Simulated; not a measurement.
# Cs on Au(111): change of the work function, part 3 of 4

How does one ordered layer of Cs (fcc site) change the work function of Au(111), and what dipole does each adsorbate carry?

Plane-wave DFT, PBE, built-in PAW.

So far, work function, upper face (eV): step 2 (the clean slab) 5.16; step 3 (17 atoms, coverage 0.25 ML, cell 2x2) 1.69.

**5. The slab at 0.25 ML, atoms frozen**

This step: plane-wave DFT, PBE, built-in PAW.

To see where the charge goes, the covered slab, the bare substrate and the adsorbate layer are each run at the same frozen positions and on the same grid.

input.yaml

```yaml
crystal:
  lattice:
    - [5.7699913344, 0.0, 0.0]
    - [2.8849956672, 4.9969590752, 0.0]
    - [0.0, 0.0, 28.9177893415]
  atoms:
    - { symbol: Au, position: [0.0, 0.0, 0.3112271099] }
    - { symbol: Au, position: [0.1666666667, 0.1666666667, 0.3926852417] }
    - { symbol: Au, position: [0.3338204056, 0.3338204056, 0.47773082] }
    - { symbol: Au, position: [-0.0013027321, -0.0013027321, 0.5645724741] }
    - { symbol: Au, position: [0.0, 0.5, 0.3112271099] }
    - { symbol: Au, position: [0.1666666667, 0.6666666667, 0.3926852417] }
    - { symbol: Au, position: [0.3338204056, 0.8323591887, 0.47773082] }
    - { symbol: Au, position: [-0.0013027321, 0.5026054643, 0.5645724741] }
    - { symbol: Au, position: [0.5, 0.0, 0.3112271099] }
    - { symbol: Au, position: [0.6666666667, 0.1666666667, 0.3926852417] }
    - { symbol: Au, position: [0.8323591887, 0.3338204056, 0.47773082] }
    - { symbol: Au, position: [0.5026054643, -0.0013027321, 0.5645724741] }
    - { symbol: Au, position: [0.5, 0.5, 0.3112271099] }
    - { symbol: Au, position: [0.6666666667, 0.6666666667, 0.3926852417] }
    - { symbol: Au, position: [0.8333333333, 0.8333333333, 0.4763783642] }
    - { symbol: Au, position: [0.5, 0.5, 0.5702474083] }
    - { symbol: Cs, position: [0.1666666667, 0.1666666667, 0.6693907201] }
kpoints:
  mp_grid: { grid: [6, 6, 1] }
hamiltonian:
  xc: pbe
scf:
  occupations: { method: fermi_dirac, width: 0.1 }
  convergence: { dr2_threshold: 1.0e-08 }
efield:
  axis: 3
  dipole_correction: true
  ramp_position: 0.97
  ramp_width: 0.06
output:
  write_potential: true
  write_density: true
  volumetric_format: npy
```

Launch:

```
dft run input.yaml --threads 4 --pin off --max-ram 6144MiB --backend cpu --events-out ev --progress --plain --runs-dir out
```

Numbers of over 12 decimals in the logs are rounded to 6 here.

Log:

```text
[...]
Crystal: 17 atoms, lattice volume = 833.770 Å³
Basis set: ecut = 420 eV, 16393 PW (Γ)
Bands: 188, of which v1, the nominal top of the filled ones, is band 157 counted from 1 (156 counted from 0)
Symmetry: 6 space group operations
[...]
k-points: 7 of 36 (time reversal used)
[...]
SCF iter   1: F=—  HF=-216058.776625 eV  |F-HF|=—  |Δ(HF+E_count)|=         —  Δρ=2.50e-3  dr2=1.14e0  ethr=1.77e-3  p=0.488 e·Å  D=1.06e-1 V/Å  ΔV_dip=-3.06 eV  dr2_dipole=9.14e-2  V_vac-E_F(+/−)=1.56/4.63 eV  ⟨swp⟩=6.9  Hψ=5322  notcnv=0  defer=74
[...]
SCF iter  11: F=-216058.745412 eV  HF=-216058.745412 eV  |F-HF|=6.11e-10  |Δ(HF+E_count)|=   6.40e-9  Δρ=4.50e-7  dr2=4.53e-9  ethr=3.19e-12  p=0.551 e·Å  D=1.20e-1 V/Å  ΔV_dip=-3.46 eV  dr2_dipole=1.97e-10  V_vac-E_F(+/−)=1.70/5.16 eV  ⟨swp⟩=15.0  Hψ=5087  notcnv=0
SCF 1 converged in 11 iterations: F = -216058.745412 eV  dr2 = 4.53e-9
[...]
SCF converged after 11 iterations
Free energy (F): -216058.745412 eV
[...]
Internal energy: -216058.433096 eV  (E = F + TS)
E sigma→0 (E₀):  -216058.589254 eV
Entropy (-TS):   -0.312316 eV (-18.372 meV/atom)
Fermi energy:    5.108084 eV
Dipole field:    D = 0.119539 V/Å  (p = 0.550798 e·Å, saw-weighted, corrected)
Work function:   Φ+ = 1.6987 eV   Φ− = 5.1556 eV
[...]
--- Band table (eV; the first three rows and the last of 7) ---
  k-point 0: bands = [... 153 lower, 5.0676, 5.0752, 5.0752, 5.3719, 5.9816, 6.0139, 6.0139, 6.3080, ... 27 higher]
  k-point 1: bands = [... 153 lower, 4.1969, 5.0932, 5.1031, 5.1133, 5.3626, 5.5871, 5.6340, 5.7317, ... 27 higher]
  k-point 2: bands = [... 153 lower, 4.1386, 4.6114, 5.1103, 5.1117, 5.5884, 5.6020, 5.6890, 6.2291, ... 27 higher]
  k-point 6: bands = [... 153 lower, 2.9860, 3.9137, 3.9269, 4.0094, 5.7681, 5.8232, 5.8660, 6.6567, ... 27 higher]
```

Wall time 39 s (4 threads of Arm Neoverse V2, shared host); peak memory 3.4 GiB.

The column dr2 measures how far the density is from self-consistency, as an energy; F and HF (Harris–Foulkes) agree once it is small.

Numbers from this step:

| Item | Value |
| --- | --- |
| energy at zero smearing | -216058.5893 eV |
| work function, upper face | 1.699 eV |
| dipole along the normal | 0.5508 e·Å |
| step between the vacuum levels | -3.457 eV |

The work function of the upper face is 1.70 eV.

**6. The substrate of the 0.25 ML cell alone**

System of this step: Cs/Au(111), substrate alone, atoms held. The cell holds 16 atoms: 16 Au. Cell: a = 5.770 Å, b = 5.770 Å, c = 28.918 Å, α = 90.0°, β = 90.0°, γ = 60.0°. Vacuum lies along c.

The second part, atoms unmoved.

Edit input.yaml of step 5 so:

```diff
@@ -22,3 +22,2 @@
     - { symbol: Au, position: [0.5, 0.5, 0.5702474083] }
-    - { symbol: Cs, position: [0.1666666667, 0.1666666667, 0.6693907201] }
 kpoints:
```

Log:

```text
[...]
Crystal: 16 atoms, lattice volume = 833.770 Å³
Basis set: ecut = 420 eV, 16393 PW (Γ)
Bands: 183, of which v1, the nominal top of the filled ones, is band 152 counted from 1 (151 counted from 0)
Symmetry: 6 space group operations
[...]
k-points: 7 of 36 (time reversal used)
[...]
SCF iter   1: F=—  HF=-210386.729007 eV  |F-HF|=—  |Δ(HF+E_count)|=         —  Δρ=2.79e-3  dr2=1.25e0  ethr=1.77e-3  p=-0.000 e·Å  D=-1.08e-4 V/Å  ΔV_dip=0.00 eV  dr2_dipole=5.99e-2  V_vac-E_F(+/−)=4.67/4.66 eV  ⟨swp⟩=7.0  Hψ=5155  notcnv=0  defer=73
[...]
SCF iter  10: F=-210386.679336 eV  HF=-210386.679336 eV  |F-HF|=1.80e-9  |Δ(HF+E_count)|=   2.97e-8  Δρ=2.90e-7  dr2=5.18e-10  ethr=3.29e-12  p=-0.017 e·Å  D=-3.71e-3 V/Å  ΔV_dip=0.11 eV  dr2_dipole=6.54e-11  V_vac-E_F(+/−)=5.20/5.09 eV  ⟨swp⟩=16.7  Hψ=5187  notcnv=0
SCF 1 converged in 10 iterations: F = -210386.679336 eV  dr2 = 5.18e-10
[...]
SCF converged after 10 iterations
Free energy (F): -210386.679336 eV
[...]
Internal energy: -210386.421021 eV  (E = F + TS)
E sigma→0 (E₀):  -210386.550179 eV
Entropy (-TS):   -0.258315 eV (-16.145 meV/atom)
Fermi energy:    3.259169 eV
Dipole field:    D = -0.003700 V/Å  (p = -0.017051 e·Å, saw-weighted, corrected)
Work function:   Φ+ = 5.1989 eV   Φ− = 5.0919 eV
[...]
--- Band table (eV; the first three rows and the last of 7) ---
  k-point 0: bands = [... 148 lower, 3.2293, 3.2748, 3.2748, 3.2959, 4.2306, 4.2306, 4.2311, 4.5969, ... 27 higher]
  k-point 1: bands = [... 148 lower, 2.3161, 2.3985, 3.2587, 3.2629, 3.6957, 3.8040, 3.8581, 3.8901, ... 27 higher]
  k-point 2: bands = [... 148 lower, 1.4800, 2.4337, 2.9770, 3.2510, 3.2534, 3.8331, 3.8515, 4.5231, ... 27 higher]
  k-point 6: bands = [... 148 lower, 1.1889, 1.2319, 2.1872, 2.2096, 2.2462, 4.1176, 4.1213, 4.1292, ... 27 higher]
```

Elapsed: 35 s, on 4 threads; peak memory 3.2 GiB; 2.3 min of CPU time.

This step gave:

| Quantity | Value |
| --- | --- |
| energy at zero smearing | -210386.5502 eV |
| work function, upper face | 5.199 eV |
| work function, lower face | 5.092 eV |
| dipole along the normal | -0.01705 e·Å |
| step between the vacuum levels | 0.1070 eV |

The work function of the upper face is 5.20 eV.

**7. The adsorbate layer of the 0.25 ML cell alone**

System of this step: Cs/Au(111), adsorbate layer alone, atoms held. The cell holds 1 atom: 1 Cs. Cell: a = 5.770 Å, b = 5.770 Å, c = 28.918 Å, α = 90.0°, β = 90.0°, γ = 60.0°. Vacuum lies along c.

The third part; a free layer of atoms may carry a moment, so spin is on.

input.yaml, the sections that differ from step 6:

```yaml
crystal:
  lattice:
    - [5.7699913344, 0.0, 0.0]
    - [2.8849956672, 4.9969590752, 0.0]
    - [0.0, 0.0, 28.9177893415]
  atoms:
    - { symbol: Cs, position: [0.1666666667, 0.1666666667, 0.6693907201], spin: 1.0 }
magnetization:
  spin_polarized: true
# kpoints, hamiltonian, scf, efield, output: as in step 6
```

Log:

```text
[...]
Crystal: 1 atoms, lattice volume = 833.770 Å³
Basis set: ecut = 420 eV, 16393 PW (Γ)
Bands: 9, of which v1, the nominal top of the filled ones, is band 5 counted from 1 (4 counted from 0)
Symmetry: 12 space group operations
k-points: 7 of 36
[...]
Starting moments: Σ|m| = 1 μB on 1 of 1 site
[...]
SCF iter   1: F=—  HF=-5670.435477 eV  |F-HF|=—  |Δ(HF+E_count)|=         —  Δρ=4.59e-3 (↑4.59e-3 ↓3.99e-3)  dr2=4.08e-2  dr2_m=1.40e-1  M=0.055 μB ∫|m|=0.062 μB  β_m=0.30  ethr=4.04e-4  p=0.000 e·Å  D=2.28e-9 V/Å  ΔV_dip=-0.00 eV  dr2_dipole=1.75e-10  V_vac-E_F(+/−)=2.33/2.33 eV  ⟨swp⟩=1.1  Hψ=1547  notcnv=0
[...]
eigensolver tolerance schedule calibrated: the retry pair's looser diagonalisation under-reported the residual by θ = 0.11 (0.12/decade); ethr = c·dr2/N_el runs at the constant in force after the calibration composes with the one it found (an armed cap, an earlier calibration), c = 6.8e-2
[...]
spin=Collinear: Resta preconditioning applied to the charge; magnetization (m = ρ↑ − ρ↓) channel mixes plain (no charge-response kernel on spin).
SCF iter   2: F=—  HF=-5670.502876 eV  |F-HF|=—  |Δ(HF+E_count)|=   6.74e-2  Δρ=3.21e-3 (↑3.21e-3 ↓2.88e-3)  dr2=2.03e-2  dr2_m=7.02e-2  M=0.041 μB ∫|m|=0.046 μB  β_m=0.30  ethr=3.06e-4  p=0.000 e·Å  D=2.03e-6 V/Å  ΔV_dip=-0.00 eV  dr2_dipole=9.53e-13  V_vac-E_F(+/−)=2.30/2.30 eV  ⟨swp⟩=2.1  Hψ=161  notcnv=0  κ⁻¹=1.0e0(r=1)
[...]
SCF iter   7: F=—  HF=-5670.571493 eV  |F-HF|=—  |Δ(HF+E_count)|=   2.15e-3  Δρ=5.43e-4 (↑5.43e-4 ↓5.40e-4)  dr2=4.15e-7  dr2_m=2.24e-3  M=0.010 μB ∫|m|=0.012 μB  β_m=0.33  ethr=3.98e-9  p=0.000 e·Å  D=4.99e-6 V/Å  ΔV_dip=-0.00 eV  dr2_dipole=2.68e-11  V_vac-E_F(+/−)=2.18/2.18 eV  ⟨swp⟩=3.1  Hψ=264  notcnv=0
[...]
spin-set hold released at iteration 7 (site moments contracting): the magnetisation degrees of freedom join the quasi-Newton model from the next iteration; the mixer history was flushed
SCF iter   8: F=—  HF=-5670.572652 eV  |F-HF|=—  |Δ(HF+E_count)|=   1.16e-3  Δρ=3.72e-4 (↑3.72e-4 ↓3.71e-4)  dr2=1.85e-7  dr2_m=1.06e-3  M=0.008 μB ∫|m|=0.009 μB  β_m=0.52  ethr=3.12e-9  p=0.000 e·Å  D=4.26e-6 V/Å  ΔV_dip=-0.00 eV  dr2_dipole=2.28e-13  V_vac-E_F(+/−)=2.18/2.18 eV  ⟨swp⟩=3.0  Hψ=254  notcnv=0  κ⁻¹=1.0e0(r=1)
density mixer auto → broyden: gapped, with many states about μ (density of states about μ 0.89 of a free-electron gas's, 28 screened modes)
SCF iter   9: F=—  HF=-5670.573698 eV  |F-HF|=—  |Δ(HF+E_count)|=   1.05e-3  Δρ=7.07e-6 (↑7.07e-6 ↓7.02e-6)  dr2=1.46e-8  dr2_m=3.78e-7  M=0.002 μB ∫|m|=0.002 μB  β_m=0.53  ethr=1.39e-9  p=0.000 e·Å  D=4.04e-6 V/Å  ΔV_dip=-0.00 eV  dr2_dipole=6.57e-15  V_vac-E_F(+/−)=2.18/2.18 eV  ⟨swp⟩=4.5  Hψ=334  notcnv=0  κ⁻¹=2.7e-5(r=2)
[...]
SCF iter  13: F=-5670.573704 eV  HF=-5670.573704 eV  |F-HF|=4.82e-11  |Δ(HF+E_count)|=   1.97e-9  Δρ=2.17e-8 (↑1.75e-8 ↓2.17e-8)  dr2=4.50e-12  dr2_m=2.66e-12  M=-0.000 μB ∫|m|=0.000 μB  ethr=1.00e-12  p=0.000 e·Å  D=3.98e-6 V/Å  ΔV_dip=-0.00 eV  dr2_dipole=2.11e-21  V_vac-E_F(+/−)=2.18/2.18 eV  ⟨swp⟩=3.5  Hψ=388  notcnv=0
SCF 1 converged in 13 iterations: F = -5670.573704 eV  dr2 = 4.50e-12
[...]
WARN: the starting moments were not kept: the SCF closed with an absolute magnetisation of 3.8e-6 μB, where they sum to 1 μB in size (1 site). That is at most 0.1 of that sum. Measured as dr2_m measures the in/out step, that magnetisation stands 2.2e-13 eV from none, at or under the dr2_threshold of 1.0e-8 eV: it is no larger than a step whose dr2_m would equal this threshold. The system may hold no moment; this SCF  [...]
[...]
this state was not tested for a lower state beside it, because the mixer in use, unlike msr1, does not test its closes by its own steps (another_mixer; see scf.mixing.algorithm and scf.lower_state_search)
SCF converged after 13 iterations
Magnetization: -0.0000 μB (4.5000 up, 4.5000 down)
Absolute magnetization: 0.0000 μB (∫|ρ↑−ρ↓|, with the PAW one-centre terms)
[...]
Per-site moments (μB) at R_I (Å): [(-8.285457265136379e-7, 2.380121)]
Free energy (F): -5670.573704 eV
[...]
Internal energy: -5670.544093 eV  (E = F + TS)
E sigma→0 (E₀):  -5670.558898 eV
Entropy (-TS):   -0.029612 eV (-29.612 meV/atom)
Fermi energy:    -1.523555 eV
Dipole field:    D = 0.000004 V/Å  (p = 0.000018 e·Å, saw-weighted, corrected)
Work function:   Φ+ = 2.1788 eV   Φ− = 2.1790 eV
[...]
--- Band table (eV; the first three rows and the last of 14) ---
[...]
```

Elapsed: 5 s, on 4 threads; peak memory 0.88 GiB.

Numbers from this step:

```yaml
energy_at_zero_smearing: -5670.5589 eV
work_function_upper_face: 2.179 eV
dipole_along_the_normal: 1.83e-5 e·Å
```

At this spacing and smearing the free layer keeps no moment.

**8. Density difference at 0.25 ML**

This step: plane-wave DFT, PBE, built-in PAW; density difference on adsorption.

The densities of the parts are taken from that of the whole and averaged over planes; the first moment of what is left gives the step in the potential.

This step gave:

| Quantity | Value |
| --- | --- |
| largest charge moved | 0.01013 e/Å² |
| potential step from the moved charge | -3.563 eV |

Planar mean, whole system less its parts. Electron density difference against z:

| z (Å) | electron density difference (e/Å³) |
| --- | --- |
| 5 | -4.8e-7 |
| 6 | -4.0e-6 |
| 7 | -1.1e-5 |
| 8 | 7.8e-5 |
| 9 | 6.5e-5 |
| 10 | 9.2e-5 |
| 11 | 1.3e-4 |
| 12 | 5.5e-5 |
| 13 | 2.4e-4 |
| 14 | -4.6e-5 |
| 15 | -1.2e-4 |
| 16 | -8.8e-4 |
| 17 | 0.00441 |
| 18 | 0.00584 |
| 19 | -0.00512 |
| 20 | -0.00250 |
| 21 | -0.00160 |
| 22 | -7.3e-4 |
| 23 | 3.0e-6 |
| 24 | 8.6e-5 |
| 25 | 4.7e-5 |
| 26 | 1.8e-5 |
| 27 | 5.7e-6 |
| 28 | 1.4e-6 |

Planar mean, whole system less its parts. Table of electrons moved below z by z:

| z (Å) | electrons moved below z (e/Å²) |
| --- | --- |
| 5 | -5.2e-8 |
| 6 | -2.1e-6 |
| 7 | -1.1e-5 |
| 8 | 1.8e-5 |
| 9 | 2.2e-5 |
| 10 | 1.7e-4 |
| 11 | 1.3e-4 |
| 12 | -1.4e-4 |
| 13 | 1.3e-4 |
| 14 | -3.3e-5 |
| 15 | 0.00101 |
| 16 | -0.00106 |
| 17 | -5.7e-4 |
| 18 | 0.00968 |
| 19 | 0.00663 |
| 20 | 0.00260 |
| 21 | 0.00129 |
| 22 | 4.8e-5 |
| 23 | -1.8e-4 |
| 24 | -1.1e-4 |
| 25 | -4.2e-5 |
| 26 | -1.3e-5 |
| 27 | -2.8e-6 |
| 28 | -1.7e-8 |

(Part 3 of 4 ends here.)

[Logs are printed without paths, hosts, clocks, repeated set-up lines and the standing remarks that a program may print on its own settings, such as how far it seeks lower states.]

[Hosts, paths, dates, database ids (printed as entryN), source tags and the programs' standing remarks are cut or masked in the printed files.]

[Maps of the electrostatic potential energy from the program leave out the sawtooth potential of an applied field or a dipole correction, so their vacuum need not be flat; planar profiles and work functions include it.]
